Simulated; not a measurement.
**Cl on Ru(0001): change of the work function**

Wanted: Δφ(θ) for Cl/Ru(0001), starting from the fcc site.

Calculated with an electronic-structure code; plane-wave DFT, PBE, built-in PAW.

Most raw output is cut from this account.

## 1. Starting point

The cell holds 4 atoms: 4 Ru. Cell: a = 2.700 Å, b = 2.700 Å, c = 24.415 Å, α = 90.0°, β = 90.0°, γ = 60.0°. Vacuum lies along c.

## 2. The clean slab

The bare slab comes first, as the zero from which every change is counted. The two lowest layers are held at bulk places and the upper ones relax. The dipole correction removes the false field that a one-sided slab makes across the periodic vacuum, so each face gets a flat vacuum level of its own.

Input file input.yaml:

```yaml
crystal:
  lattice:
    - [2.7, 0.0, 0.0]
    - [1.35, 2.3382685902, 0.0]
    - [0.0, 0.0, 24.4152]
  atoms:
    - { symbol: Ru, position: [0.6666666667, 0.6666666667, 0.3686228251] }
    - { symbol: Ru, position: [0.0, 0.0, 0.4562076084] }
    - { symbol: Ru, position: [0.6666666667, 0.6666666667, 0.5437923916] }
    - { symbol: Ru, position: [0.0, 0.0, 0.6313771749] }
kpoints:
  mp_grid: { grid: [12, 12, 1] }
hamiltonian:
  xc: pbe
scf:
  occupations: { method: fermi_dirac, width: 0.1 }
  convergence: { dr2_threshold: 1.0e-08 }
efield:
  axis: 3
  dipole_correction: true
  ramp_position: 0.97
  ramp_width: 0.06
relax:
  f_tol: 0.02
  max_steps: 60
  constraints: [{ sites: [0, 1] }]
output:
  write_potential: true
  write_density: true
  volumetric_format: npy
```

Started as:

```sh
$ dft run input.yaml --threads 4 --pin off --max-ram 16384MiB --backend cpu --events-out ev --progress --plain --runs-dir out
```

Wall time 10 s (4 threads of Arm Neoverse V1, shared host); peak memory 0.46 GiB; 39 s of CPU time.

The steps of the relaxation:

```
step  energy less that of the first step (eV)  largest force component (eV/Å)
   1                                   0.0000                          0.5365
   2                                  -0.0100                          0.2640
   3                                  -0.0132                          0.0173
```

Forces are held to the 6 operations that the run works with; a distortion that breaks them can't arise in this run.

The atoms that moved most (Å):

```
atom     dx     dy      dz  length
 Ru4  0.000  0.000  -0.034   0.034
 Ru3  0.000  0.000   0.019   0.019
```

Final coordinates:

```xyz
4
Lattice="2.7000 0.0000 0.0000 1.3500 2.3383 0.0000 0.0000 0.0000 24.4152" Properties=species:S:1:pos:R:3
Ru    2.7000    1.5588    9.0000
Ru    0.0000    0.0000   11.1384
Ru    2.7000    1.5588   13.2962
Ru    0.0000    0.0000   15.3813
```

This step gave:

| Item | Value |
| --- | --- |
| energy at zero smearing | -23512.6524 eV |
| work function, upper face | 5.046 eV |
| work function, lower face | 5.075 eV |
| dipole along the normal | 0.001038 e·Å |
| step between the vacuum levels | -0.02975 eV |

Running mean over 2.138 Å of the planar mean; the ramp of the sawtooth is left out. Electron's electrostatic potential energy less the Fermi level against z:

z (Å), electron's electrostatic potential energy less the Fermi level (eV) and a bar from the least value:
```
      3.0        5.1 ##############################
      3.5        5.1 ##############################
      4.0        5.1 ##############################
      4.5        5.1 ##############################
      5.0        5.1 ##############################
      5.5        5.0 ##############################
      6.0        5.0 ##############################
      6.5        4.8 ##############################
      7.0        3.9 ############################
      7.5        0.7 ########################
      8.0       -6.3 #############
      8.5      -12.3 #####
      9.0      -14.2 ##
      9.5      -14.5 #
     10.0      -14.6 #
     10.5      -14.7 #
     11.0      -14.8 #
     11.5      -14.8 #
     12.0      -14.6 #
     12.5      -14.7 #
     13.0      -14.9 #
     13.5      -15.0 #
     14.0      -15.4 
     14.5      -15.4 
     15.0      -14.8 #
     15.5      -14.1 ##
     16.0      -11.4 ######
     16.5       -4.5 ################
     17.0        1.8 #########################
     17.5        4.2 #############################
     18.0        4.8 ##############################
     18.5        5.0 ##############################
     19.0        5.0 ##############################
     19.5        5.0 ##############################
     20.0        5.0 ##############################
     20.5        5.0 ##############################
     21.0        5.0 ##############################
```

The relaxation took 3 steps and lowered the energy by 0.013 eV; the largest force on the free atoms ends at 0.017 eV/Å.

The work function of the upper face is 5.05 eV.

## 3. Adsorbate added, k-mesh 4×4×1, coverage 0.111 ML

System of this step: Cl/Ru(0001). The cell holds 37 atoms: 36 Ru and 1 Cl. Its edges and angles: a = 8.100 Å, b = 8.100 Å, c = 26.405 Å, α = 90.0°, β = 90.0°, γ = 60.0°. Vacuum lies along c.

The clean slab as it ended is repeated in the plane and the adsorbate is set on one face; the cell's size fixes the coverage, and the k-mesh shrinks with it to keep the sampling density about even. Adsorbate and upper layers relax, since the dipole depends on the height.

Input file input.yaml:

```yaml
crystal:
  lattice:
    - [8.1, 0.0, 0.0]
    - [4.05, 7.0148057706, 0.0]
    - [0.0, 0.0, 26.404907847]
  atoms:
    - { symbol: Ru, position: [0.2222222222, 0.2222222222, 0.3408457266] }
    - { symbol: Ru, position: [0.0, 0.0, 0.4218306712] }
    - { symbol: Ru, position: [0.2222222222, 0.2222222222, 0.5035499017] }
    - { symbol: Ru, position: [0.0, 0.0, 0.5825169829] }
    - { symbol: Ru, position: [0.2222222222, 0.5555555556, 0.3408457266] }
    - { symbol: Ru, position: [0.0, 0.3333333333, 0.4218306712] }
    - { symbol: Ru, position: [0.2222222222, 0.5555555556, 0.5035499017] }
    - { symbol: Ru, position: [0.0, 0.3333333333, 0.5825169829] }
[... 25 atom lines left out ...]
    - { symbol: Ru, position: [0.6666666667, 0.6666666667, 0.4218306712] }
    - { symbol: Ru, position: [0.8888888889, 0.8888888889, 0.5035499017] }
    - { symbol: Ru, position: [0.6666666667, 0.6666666667, 0.5825169829] }
    - { symbol: Cl, position: [0.1111111111, 0.1111111111, 0.6591542734] }
kpoints:
  mp_grid: { grid: [4, 4, 1] }
hamiltonian:
  xc: pbe
scf:
  occupations: { method: fermi_dirac, width: 0.1 }
  convergence: { dr2_threshold: 1.0e-08 }
efield:
  axis: 3
  dipole_correction: true
  ramp_position: 0.97
  ramp_width: 0.06
relax:
  f_tol: 0.02
  max_steps: 60
  constraints:
    - { sites: [0, 1, 4, 5, 8, 9, 12, 13, 16, 17, 20, 21, 24, 25, 28, 29, 32, 33] }
output:
  write_potential: true
  write_density: true
  volumetric_format: npy
```

The job ended after 8.3 min (4 threads; peak memory 8.8 GiB; 24 min of CPU time).

This run has no spin polarisation although its electron count is odd.

Step by step:

```
step  energy less that of the first step (eV)  largest force component (eV/Å)
   1                                   0.0000                          0.5541
   2                                  -0.0512                          0.1902
   3                                  -0.0572                          0.0321
   4                                  -0.0573                          0.0037
```

Forces are held to the 6 operations that the run works with; a distortion that breaks them can't arise in this run.

The atoms that moved most (Å):

```
atom      dx      dy      dz  length
Cl37   0.000   0.000  -0.082   0.082
Ru24   0.000  -0.032  -0.010   0.033
Ru32  -0.027   0.016  -0.010   0.033
Ru20   0.027   0.016  -0.010   0.033
 Ru4  -0.009  -0.005   0.015   0.019
Ru16   0.009  -0.005   0.015   0.019
 Ru8   0.000   0.010   0.015   0.019
Ru36  -0.003  -0.002  -0.009   0.009
```

Final coordinates:

```
Ru Cl
1.0
     8.10000    0.00000    0.00000
     4.05000    7.01481    0.00000
     0.00000    0.00000   26.40491
Ru Cl
36 1
Direct
  0.22222 0.22222 0.34085
  0.00000 0.00000 0.42183
  0.22232 0.22232 0.50330
  0.99927 0.99927 0.58310
  0.22222 0.55556 0.34085
  0.00000 0.33333 0.42183
  0.22180 0.55577 0.50344
  0.99927 0.33479 0.58310
  0.22222 0.88889 0.34085
  0.00000 0.66667 0.42183
  0.22232 0.88869 0.50330
  0.00044 0.66645 0.58219
  0.55556 0.22222 0.34085
  0.33333 0.00000 0.42183
  0.55577 0.22180 0.50344
  0.33479 0.99927 0.58310
  0.55556 0.55556 0.34085
  0.33333 0.33333 0.42183
  0.55577 0.55577 0.50344
  0.33559 0.33559 0.58215
  0.55556 0.88889 0.34085
  0.33333 0.66667 0.42183
  0.55603 0.88865 0.50372
  0.33559 0.66216 0.58215
  0.88889 0.22222 0.34085
  0.66667 0.00000 0.42183
  0.88869 0.22232 0.50330
  0.66645 0.00044 0.58219
  0.88889 0.55556 0.34085
  0.66667 0.33333 0.42183
  0.88865 0.55603 0.50372
  0.66216 0.33559 0.58215
  0.88889 0.88889 0.34085
  0.66667 0.66667 0.42183
  0.88865 0.88865 0.50372
  0.66645 0.66645 0.58219
  0.11111 0.11111 0.65605
```

This step gave:

```
energy at zero smearing        : -212695.6329 eV
work function, upper face      : 4.931 eV
work function, lower face      : 5.066 eV
dipole along the normal        : 0.04243 e·Å
step between the vacuum levels : -0.1351 eV
```

Running mean over 2.138 Å of the planar mean; the ramp of the sawtooth is left out. Electron's electrostatic potential energy less the Fermi level against z:

```
z (Å)  electron's electrostatic potential energy less the Fermi level (eV)
  3.5                                                                 5.07
  4.0                                                                 5.07
  4.5                                                                 5.06
  5.0                                                                 5.06
  5.5                                                                 5.04
  6.0                                                                 4.98
  6.5                                                                 4.75
  7.0                                                                 3.93
  7.5                                                                0.752
  8.0                                                                -6.26
  8.5                                                                -12.4
  9.0                                                                -14.2
  9.5                                                                -14.5
 10.0                                                                -14.7
 10.5                                                                -14.8
 11.0                                                                -14.8
 11.5                                                                -14.8
 12.0                                                                -14.7
 12.5                                                                -14.7
 13.0                                                                -14.9
 13.5                                                                -15.0
 14.0                                                                -15.4
 14.5                                                                -15.4
 15.0                                                                -14.9
 15.5                                                                -14.3
 16.0                                                                -11.8
 16.5                                                                -5.38
 17.0                                                                0.657
 17.5                                                                 2.95
 18.0                                                                 3.75
 18.5                                                                 4.36
 19.0                                                                 4.78
 19.5                                                                 4.90
 20.0                                                                 4.93
 20.5                                                                 4.93
 21.0                                                                 4.93
 21.5                                                                 4.93
 22.0                                                                 4.93
 22.5                                                                 4.93
 23.0                                                                 4.93
```

The relaxation took 4 steps and lowered the energy by 0.057 eV; the largest force on the free atoms ends at 0.0037 eV/Å.

The covered face has 4.93 eV, -0.11 eV against the clean one; the bare back face has moved by -0.01 eV, a measure of how thin the slab is.

[end of part 1 of 2]

[Logs are printed without paths, hosts, clocks, repeated set-up lines and the standing remarks that a program may print on its own settings, such as how far it seeks lower states.]

[Hosts, paths, dates, database ids (printed as entryN), source tags and the programs' standing remarks are cut or masked in the printed files.]

[Maps of the electrostatic potential energy from the program leave out the sawtooth potential of an applied field or a dipole correction, so their vacuum need not be flat; planar profiles and work functions include it.]
